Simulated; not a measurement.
## The stack of 2H-WSSe under 1T-GeBr2, shifted by a third of the diagonal between two gates

Aim: screening and gap of the neutral stack of 2H-WSSe under 1T-GeBr2, shifted by a third of the diagonal between oppositely charged gates.

Calculated with an electronic-structure code; plane-wave DFT, PBE-D3(BJ), built-in PAW, in the first sound run; inputs show where later runs differ.

This is a report of a sequence of runs, with most program output left out.

**1. The structure**

The cell holds 6 atoms: 1 Se, 1 W, 1 S, 2 Br and 1 Ge. Cell: a = 3.269 Å, b = 3.269 Å, c = 50.008 Å, α = 90.0°, β = 90.0°, γ = 120.0°. Regions: layer 1: 2H-WSSe, 3 atoms (1 Se, 1 W and 1 S); layer 2: 1T-GeBr2, 3 atoms (2 Br and 1 Ge). Vacuum lies along c.

**2. Relaxing the slab**

The starting cell is a guess, so the in-plane lattice and the atoms are relaxed first, with the slab cut off from its images along the normal.

The input, input.yaml:

```yaml
crystal:
  lattice:
    - [3.26937, 0.0, 0.0]
    - [-1.634685, 2.8313574744, 0.0]
    - [0.0, 0.0, 50.0079037709]
  atoms:
    - { symbol: Se, position: [0.3333333333, 0.6666666667, 0.4049359896] }
    - { symbol: W, position: [0.0, 0.0, 0.4431443484] }
    - { symbol: S, position: [0.3333333333, 0.6666666667, 0.4770208509] }
    - { symbol: Br, position: [0.0, 0.0, 0.5390110518] }
    - { symbol: Ge, position: [0.3333333333, 0.6666666667, 0.5670375311] }
    - { symbol: Br, position: [0.6666666667, 0.3333333333, 0.5950640104] }
  periodic: [true, true, false]
kpoints:
  mp_grid: { grid: [12, 12, 1] }
hamiltonian:
  xc: pbe
  dispersion: d3bj
scf:
  occupations: { method: fermi_dirac, width: 0.05 }
  convergence: { dr2_threshold: 1.0e-09 }
relax:
  f_tol: 0.004
  max_steps: 90
  cell: {}
output:
  write_potential: true
  write_density: true
  volumetric_format: npy
```

Started as:

```bash
dft run input.yaml --threads 4 --pin off --max-ram 6144MiB --backend cpu --events-out ev --progress --plain --runs-dir out
```

Wall time 1.7 min (4 threads of Arm Neoverse V2, shared host); peak memory 1.1 GiB.

Relaxation path:

```csv
step,energy less that of the first step (eV),largest force component (eV/Å),volume (Å³)
1,0.0000,6.0534,462.91
2,-2.5642,3.3375,473.07
3,-3.6955,1.2209,484.80
4,-3.9472,0.3543,505.70
5,-3.9601,0.1126,510.26
6,-3.9660,0.0254,510.15
7,-3.9662,0.0086,510.31
8,-3.9662,0.0011,510.34
9*,-3.9680,0.0007,510.34
```

Relaxation steps marked * repeat the geometry before them on a plane-wave basis chosen anew for their cell, so energy and pressure can jump there.

The run keeps the 6 symmetry operations that it works with, so distortions that break them were not tested.

| cell as run | before | after | change |
| --- | --- | --- | --- |
| a (Å) | 3.269 | 3.433 | +5.0 % |
| b (Å) | 3.269 | 3.433 | +5.0 % |

The atoms that moved most (Å, along periodic axes as changes of fractional coordinates times the final cell, across vacuum about the mean position):

```csv
atom,dx,dy,dz,length
Br6,0.000,0.000,0.628,0.628
S3,0.000,0.000,-0.369,0.369
Br4,0.000,0.000,-0.364,0.364
W2,0.000,0.000,-0.145,0.145
Ge5,0.000,0.000,0.131,0.131
Se1,0.000,0.000,0.120,0.120
```

The relaxed structure:

```xyz
6
Lattice="3.4328 0.0000 0.0000 -1.7164 2.9729 0.0000 0.0000 0.0000 50.0079" Properties=species:S:1:pos:R:3
Se    0.0000    1.9819   20.3695
W     0.0000    0.0000   22.0160
S     0.0000    1.9819   23.4857
Br    0.0000    0.0000   26.5907
Ge    0.0000    1.9819   28.4869
Br    1.7164    0.9910   30.3857
```

This step gave:

```
energy at zero smearing : -26621.6877 eV
```

The lattice constant a goes from 3.269 to 3.433 Å.

**3. Gated layer, displacement field 0**

The slab is cut off from its images along the normal. Two sheets of opposite charge stand for the gates, so the stack stays neutral in a displacement field; barriers ahead of the sheets keep electrons from leaking to them. The uncharged case sets the zero.

The cell differs from the one that the last finished run ended in (c 50.008 → 49.516 Å).

The input, input.yaml:

```yaml
crystal:
  lattice:
    - [3.4327804723, 0.0, 0.0]
    - [-1.7163902362, 2.9728750947, 0.0]
    - [0.0, 0.0, 49.5162379003]
  atoms:
    - { symbol: Se, position: [0.3333333333, 0.6666666667, 0.3988590579] }
    - { symbol: W, position: [0.0, 0.0, 0.4321099722] }
    - { symbol: S, position: [0.3333333333, 0.6666666667, 0.4617926145] }
    - { symbol: Br, position: [0.0, 0.0, 0.524498917] }
    - { symbol: Ge, position: [0.3333333333, 0.6666666667, 0.5627940747] }
    - { symbol: Br, position: [0.6666666667, 0.3333333333, 0.6011409421] }
  periodic: [true, true, false]
  symmetry: { detect: true }
kpoints:
  mp_grid: { grid: [24, 24, 1] }
  band_path:
    path: [[0, 0, 0], [0.5, 0, 0], [0.33333333, 0.33333333, 0], [0, 0, 0]]
    npoints: 16
hamiltonian:
  xc: pbe
  dispersion: d3bj
scf:
  occupations: { method: fermi_dirac, width: 0.02585 }
  convergence: { dr2_threshold: 1.0e-10 }
output:
  forces: true
  eigenvalues: true
  dos: { projected: true, e_range: [-3, 3], de: 0.01 }
  write_potential: true
  write_density: true
  volumetric_format: npy
  elf: true
external_charges:
  - { charge: 0, barrier: 10, axis: 3, height: 34.266, sigma: 0.25 }
  - { charge: 0, barrier: 10, axis: 3, height: 15.25, sigma: 0.25 }
```

The job ended after 70 s (4 threads; peak memory 1.5 GiB).

This step gave:

| Quantity | Value |
| --- | --- |
| gap along the path | 0.3391 eV |
| smallest direct gap along the path | 1.136 eV |
| gap, the smaller of path and mesh | 0.3391 eV |
| potential beyond the upper barrier and gate, less the barrier, from the Fermi level | 4.999 eV |

Running mean over a fixed 2.6 Å (it still follows the layers) of the planar mean; beyond a gate it holds the 10 eV model barrier. The electron's electrostatic potential energy less the Fermi level by z:

| z (Å) | electron's electrostatic potential energy less the Fermi level (eV) |
| --- | --- |
| 4 | 14.4 |
| 5 | 14.4 |
| 6 | 14.4 |
| 7 | 14.4 |
| 8 | 14.4 |
| 9 | 14.4 |
| 10 | 14.4 |
| 11 | 14.4 |
| 12 | 14.4 |
| 13 | 14.4 |
| 14 | 13.9 |
| 15 | 10.4 |
| 16 | 6.55 |
| 17 | 4.35 |
| 18 | 2.88 |
| 19 | -0.691 |
| 20 | -5.93 |
| 21 | -9.62 |
| 22 | -10.0 |
| 23 | -4.30 |
| 24 | 0.251 |
| 25 | -1.65 |
| 26 | -4.60 |
| 27 | -7.19 |
| 28 | -5.01 |
| 29 | -7.15 |
| 30 | -3.77 |
| 31 | 0.366 |
| 32 | 4.66 |
| 33 | 5.45 |
| 34 | 8.98 |
| 35 | 12.8 |
| 36 | 15.0 |
| 37 | 15.0 |
| 38 | 15.0 |
| 39 | 15.0 |
| 40 | 15.0 |
| 41 | 15.0 |
| 42 | 15.0 |
| 43 | 15.0 |
| 44 | 15.0 |
| 45 | 15.0 |

The density of states has structure finer than the step of the table below, so its rows give means over 0.2 eV, whole bins alone (the curve runs from -3 to 2.16 eV). Peaks (eV: height): -2.50: 8.70, -1.93: 6.71, -1.59: 9.29, 1.15: 11.6, 1.35: 15.3, 1.42: 11.8, 1.71: 18.0.

Density of states against energy, zero at the Fermi level of the run, which the smearing sets inside the gap; means over each step:

```csv
energy (eV),density of states (states/eV a cell)
-2.8,4.19
-2.6,5.03
-2.4,5.38
-2.2,4.41
-2.0,4.77
-1.8,4.59
-1.6,6.02
-1.4,4.50
-1.2,2.56
-1.0,1.85
-0.8,1.87
-0.6,0.896
-0.4,0.473
-0.2,0.260
0.0,0
0.2,0.164
0.4,0.364
0.6,0.491
0.8,0.710
1.0,2.04
1.2,5.31
1.4,8.78
1.6,6.20
1.8,5.97
2.0,2.28
```

Projected DOS per atom over height of the atomic layer and energy from the Fermi level. Layers: Se W S Br Ge Br from below.

Ten even steps from '_' (0.00 states/eV) to '@' (3.52 states/eV), each cell a mean:
```
__::____..__
..++::..--..
..++....==..
--@@....::..
..@@..______
__::________
__..________
____________
____________
____________
____________
____________
______..__..
__..__..__..
__==__..__..
__**..::__::
__--__==..==
::....--__--
::__..--__--
==..--::__::
--::::::__::
--::..::__::
```
Columns: height of the atomic layer (Å) from 19.8 to 29.8 (not evenly spaced); rows upwards: energy from the Fermi level (eV) from -2.98 to 2.12.

Electronic bands along the path, in eV, zero at the Fermi level of the run, which the smearing sets inside the gap:

```
  point  band 29  band 30  band 31  band 32  band 33  band 34  band 35  band 36
      Γ    -1.34    -1.34    -1.09    -0.17     1.67     1.67     2.00     2.00
halfway    -2.13    -1.75    -1.37    -0.97     1.32     1.37     1.69     2.21
      M    -2.38    -2.16    -2.15    -1.55     1.11     1.28     1.40     2.75
halfway    -3.09    -2.56    -1.75    -1.28     0.76     1.44     1.88     2.28
      K    -3.43    -2.79    -1.88    -0.97     0.16     1.64     1.68     2.46
halfway    -2.45    -2.01    -1.47    -0.86     1.07     1.42     1.73     2.20
      Γ    -1.34    -1.34    -1.09    -0.17     1.67     1.67     2.00     2.00
```

Valence density in the ca plane at fractional y = 0.667, with atoms of Se and S and Ge within 0.2 Å of it. It is the smooth field of the valence electrons, not physical close to the nuclei.

Ten steps, logarithmic in the rise over the least value, from '0' (0 e/Å³) to '9' (41 e/Å³), each cell a mean:
```
00000000000000000011111000000001111100000111
00000000000000000011111000000001111100000111
00000000000000001111111110000000111000000011
00000000000000122211111222100000000011111000
00000000000001356421012222210000000014642000
00000000000002489621012212210000000127973100
00000000000001478521012222210000000126862100
00000000000001233211111222110000000012321000
00000000000000111111111111000000111001110011
```
Columns run along c (16.0 Å, from fractional 0.29 to 0.61 of the cell), rows up along a (3.4 Å). Atoms in or near the plane, at fractional coordinates: Se at (0.40, 0.33), S at (0.46, 0.33), Ge at (0.56, 0.33).

Electrostatic potential energy in the ca plane at fractional y = 0.667, with atoms of Se and S and Ge within 0.2 Å of it. With pseudopotentials it is smooth inside the atoms' cores, unlike the true potential.

Ten even steps from '0' (-40 eV) to '9' (0 eV), each cell a mean:
```
99999999998875568899999998788988889887899999
99999999998865568899999998778999999877899999
99999999888876678889999998888888888888899999
99999997545787787557899999998864468899999999
99999985454478873001799999998620026899999999
99999974676368860010599999998400005899999999
99999984565378871000599999998510015899999999
99999986333578875214899999998741147899999999
99999998767877778778999999888876678888999999
```
Columns run along c (16.0 Å, from fractional 0.33 to 0.65 of the cell; values clipped at the 3rd and 97th percentile), rows up along a (3.4 Å). Atoms in or near the plane, at fractional coordinates: Se at (0.40, 0.33), S at (0.46, 0.33), Ge at (0.56, 0.33).

ELF in the ca plane at fractional y = 0.667, with atoms of Se and S and Ge within 0.2 Å of it. It is the smooth field of the valence electrons, not physical close to the nuclei.

Values, 5 rows by 16 columns, each cell a mean:
```
0.17 0.25 0.21 0.18 0.19 0.05 0.64 0.81 0.32 0.17 0.66 0.81 0.39 0.03 0.00 0.00
0.52 0.54 0.22 0.41 0.55 0.15 0.48 0.68 0.33 0.31 0.52 0.70 0.27 0.02 0.00 0.00
0.77 0.61 0.33 0.65 0.70 0.54 0.08 0.18 0.32 0.27 0.23 0.16 0.04 0.00 0.00 0.00
0.72 0.48 0.33 0.57 0.54 0.62 0.03 0.09 0.28 0.18 0.20 0.06 0.01 0.00 0.00 0.00
0.73 0.69 0.27 0.58 0.76 0.31 0.30 0.49 0.34 0.38 0.39 0.50 0.16 0.01 0.00 0.00
```
Columns run along c (16.0 Å, from fractional 0.38 to 0.71 of the cell), rows up along a (3.4 Å). Atoms in or near the plane, at fractional coordinates: Se at (0.40, 0.33), S at (0.46, 0.33), Ge at (0.56, 0.33).

The gap, the smaller of path and mesh, is 0.339 eV.

**4. Gated layer, displacement field 1.81 V/nm**

input.yaml, as its differences from that of step 3:

```diff
@@ -28,3 +28,2 @@
   eigenvalues: true
-  dos: { projected: true, e_range: [-3, 3], de: 0.01 }
   write_potential: true
@@ -32,5 +31,6 @@
   volumetric_format: npy
-  elf: true
 external_charges:
   - { charge: 0, barrier: 10, axis: 3, height: 34.266, sigma: 0.25 }
+  - { charge: -0.010205, axis: 3, height: 35.766, sigma: 0.5 }
   - { charge: 0, barrier: 10, axis: 3, height: 15.25, sigma: 0.25 }
+  - { charge: 0.010205, axis: 3, height: 13.75, sigma: 0.5 }
```

Wall time 70 s (4 threads); peak memory 1.4 GiB.

This step gave:

```
gap along the path                                                                  : 0.2858 eV
smallest direct gap along the path                                                  : 1.138 eV
gap, the smaller of path and mesh                                                   : 0.2858 eV
potential beyond the upper barrier and gate, less the barrier, from the Fermi level : 6.073 eV
```

Electronic bands along the path, in eV, zero at the Fermi level of the run, which the smearing sets inside the gap:

```
  point  band 29  band 30  band 31  band 32  band 33  band 34  band 35  band 36
      Γ    -1.16    -1.16    -0.98    -0.15     1.64     1.64     1.96     1.96
halfway    -2.13    -1.58    -1.39    -0.80     1.28     1.33     1.76     2.29
      M    -2.41    -2.00    -2.00    -1.57     1.08     1.36     1.46     2.74
halfway    -2.92    -2.59    -1.60    -1.30     0.73     1.59     1.86     2.43
      K    -3.30    -2.81    -1.72    -1.00     0.13     1.80     1.85     2.43
halfway    -2.29    -2.04    -1.49    -0.69     1.03     1.38     1.75     2.35
      Γ    -1.16    -1.16    -0.98    -0.15     1.64     1.64     1.96     1.96
```

Force by atom:

```csv
atom,x (eV/Å),y (eV/Å),z (eV/Å),size
Se1,0.0000,0.0000,0.0055,0.0055
W2,0.0000,0.0000,-0.0143,0.0143
S3,0.0000,0.0000,0.0101,0.0101
Br4,0.0000,0.0000,-0.0348,0.0348
Ge5,0.0000,0.0000,0.0693,0.0693
Br6,0.0000,0.0000,-0.0355,0.0355
```

The gap, the smaller of path and mesh, is 0.286 eV.

**5. Gated layer, displacement field -1.81 V/nm**

input.yaml, as its differences from that of step 4:

```diff
@@ -33,4 +33,4 @@
   - { charge: 0, barrier: 10, axis: 3, height: 34.266, sigma: 0.25 }
-  - { charge: -0.010205, axis: 3, height: 35.766, sigma: 0.5 }
+  - { charge: 0.010205, axis: 3, height: 35.766, sigma: 0.5 }
   - { charge: 0, barrier: 10, axis: 3, height: 15.25, sigma: 0.25 }
-  - { charge: 0.010205, axis: 3, height: 13.75, sigma: 0.5 }
+  - { charge: -0.010205, axis: 3, height: 13.75, sigma: 0.5 }
```

Wall time 73 s (4 threads); peak memory 1.4 GiB; 4.8 min of CPU time.

Electronic bands along the path, in eV, zero at the Fermi level of the run, which the smearing sets inside the gap:

```csv
point,band 29,band 30,band 31,band 32,band 33,band 34,band 35,band 36
Γ,-1.52,-1.52,-1.21,-0.19,1.70,1.70,2.02,2.02
halfway,-2.10,-1.93,-1.36,-1.14,1.34,1.39,1.59,2.16
M,-2.39,-2.30,-2.29,-1.54,1.11,1.13,1.42,2.57
halfway,-3.26,-2.55,-1.91,-1.27,0.79,1.27,1.89,2.11
K,-3.53,-2.78,-2.04,-0.95,0.19,1.47,1.50,2.48
halfway,-2.62,-1.99,-1.46,-1.03,1.10,1.45,1.69,2.07
Γ,-1.52,-1.52,-1.21,-0.19,1.70,1.70,2.02,2.02
```

The gap, the smaller of path and mesh, is 0.381 eV.

**6. Gated layer, displacement field 3.62 V/nm**

input.yaml, as its differences from that of step 5:

```diff
@@ -33,4 +33,4 @@
   - { charge: 0, barrier: 10, axis: 3, height: 34.266, sigma: 0.25 }
-  - { charge: 0.010205, axis: 3, height: 35.766, sigma: 0.5 }
+  - { charge: -0.02041, axis: 3, height: 35.766, sigma: 0.5 }
   - { charge: 0, barrier: 10, axis: 3, height: 15.25, sigma: 0.25 }
-  - { charge: -0.010205, axis: 3, height: 13.75, sigma: 0.5 }
+  - { charge: 0.02041, axis: 3, height: 13.75, sigma: 0.5 }
```

It took 76 s on 4 threads; peak memory 1.4 GiB; 5 min of CPU time.

Electronic bands along the path, in eV, zero at the Fermi level of the run, which the smearing sets inside the gap:

```
  point  band 29  band 30  band 31  band 32  band 33  band 34  band 35  band 36
      Γ    -1.00    -1.00    -0.89    -0.13     1.60     1.60     1.92     1.92
halfway    -1.98    -1.43    -1.43    -0.65     1.22     1.29     1.79     2.37
      M    -2.44    -1.88    -1.85    -1.58     1.03     1.32     1.60     2.69
halfway    -2.78    -2.62    -1.50    -1.30     0.69     1.69     1.86     2.55
      K    -3.18    -2.84    -1.58    -1.05     0.09     1.94     1.99     2.39
halfway    -2.20    -2.04    -1.53    -0.54     0.98     1.32     1.73     2.48
      Γ    -1.00    -1.00    -0.89    -0.13     1.60     1.60     1.92     1.92
```

The gap, the smaller of path and mesh, is 0.218 eV.

**7. Gated layer, displacement field -3.62 V/nm**

input.yaml, as its differences from that of step 6:

```diff
@@ -28,2 +28,3 @@
   eigenvalues: true
+  dos: { projected: true, e_range: [-3, 3], de: 0.01 }
   write_potential: true
@@ -31,6 +32,7 @@
   volumetric_format: npy
+  elf: true
 external_charges:
   - { charge: 0, barrier: 10, axis: 3, height: 34.266, sigma: 0.25 }
-  - { charge: -0.02041, axis: 3, height: 35.766, sigma: 0.5 }
+  - { charge: 0.02041, axis: 3, height: 35.766, sigma: 0.5 }
   - { charge: 0, barrier: 10, axis: 3, height: 15.25, sigma: 0.25 }
-  - { charge: 0.02041, axis: 3, height: 13.75, sigma: 0.5 }
+  - { charge: -0.02041, axis: 3, height: 13.75, sigma: 0.5 }
```

It took 73 s on 4 threads; peak memory 1.5 GiB.

The density of states has structure finer than the step of the table below, so its rows give means over 0.2 eV, whole bins alone (the curve runs from -3 to 2.2 eV). Peaks (eV: height): -2.50: 7.89, -2.07: 7.98, -1.93: 8.21, -1.45: 7.29, -1.02: 5.78, 1.15: 13.5, 1.51: 19.2.

Table of density of states by energy, zero at the Fermi level of the run, which the smearing sets inside the gap; means over each step:

energy (eV), density of states (states/eV a cell) and a bar:
```
     -2.8        4.3 ###############
     -2.6        5.4 ###################
     -2.4        5.6 ####################
     -2.2        5.1 ##################
     -2.0        6.2 ######################
     -1.8        3.3 ############
     -1.6        3.3 ############
     -1.4        4.5 ################
     -1.2        2.9 ##########
     -1.0        2.2 ########
     -0.8        0.4 #
     -0.6        0.4 #
     -0.4        0.3 #
     -0.2        0.1 #
      0.0        0.0 
      0.2        0.1 
      0.4        0.3 #
      0.6        0.5 ##
      0.8        0.7 ##
      1.0        3.5 ############
      1.2        8.5 ##############################
      1.4        6.8 ########################
      1.6        6.9 ########################
      1.8        3.3 ############
      2.0        3.5 ############
```

The gap, the smaller of path and mesh, is 0.413 eV.

**8. Gated layer, displacement field 5.43 V/nm**

input.yaml, as its differences from that of step 7:

```diff
@@ -35,4 +35,4 @@
   - { charge: 0, barrier: 10, axis: 3, height: 34.266, sigma: 0.25 }
-  - { charge: 0.02041, axis: 3, height: 35.766, sigma: 0.5 }
+  - { charge: -0.030616, axis: 3, height: 35.766, sigma: 0.5 }
   - { charge: 0, barrier: 10, axis: 3, height: 15.25, sigma: 0.25 }
-  - { charge: -0.02041, axis: 3, height: 13.75, sigma: 0.5 }
+  - { charge: 0.030616, axis: 3, height: 13.75, sigma: 0.5 }
```

Run time: 75 s. Hardware: 4 threads; peak memory 1.5 GiB; 4.9 min of CPU time.

The gap, the smaller of path and mesh, is 0.140 eV.

**9. The series together**

This step: plane-wave DFT, PBE-D3(BJ), built-in PAW; response to a displacement field between two gates.

The potential behind each gate is read from every run and counted from the uncharged case.

This step gave:

```
electrostatic distance between the gates : 10.97 Å
geometric distance between the gates     : 22.02 Å
```

Electron's potential behind the upper gate less behind the lower, less the value without field. Table of step of the electron's potential energy between the gates by displacement field D/eps0:

| displacement field D/eps0 (V/nm) | step of the electron's potential energy between the gates (eV) |
| --- | --- |
| -3.62 | -3.99 |
| -1.81 | -1.99 |
| 0.00 | 0 |
| 1.81 | 1.99 |
| 3.62 | 3.97 |
| 5.43 | 5.93 |

The smaller of the gaps on the path and on the k-mesh, counted as 0 under 0.03 eV. Table of gap by displacement field D/eps0:

```csv
displacement field D/eps0 (V/nm),gap (eV)
-3.62,0.413
-1.81,0.381
0.00,0.339
1.81,0.286
3.62,0.218
5.43,0.140
```

By hand: 5.43 V/nm over the 22.02 Å between the sheets would give 11.95 V in vacuum; the run has 5.93 V, as over 10.92 Å.

[end of part 1 of 2]

[Logs are printed without paths, hosts, clocks, repeated set-up lines and the standing remarks that a program may print on its own settings, such as how far it seeks lower states.]

[Hosts, paths, dates, database ids (printed as entryN), source tags and the programs' standing remarks are cut or masked in the printed files.]

[Maps of the electrostatic potential energy from the program leave out the sawtooth potential of an applied field or a dipole correction, so their vacuum need not be flat; planar profiles and work functions include it.]

[The density of states shown here was stored with 400 of the rows of the run's finer table, so its peaks can read low, often by over a quarter, or be missed, and its means over a window can be off by a tenth or more.]
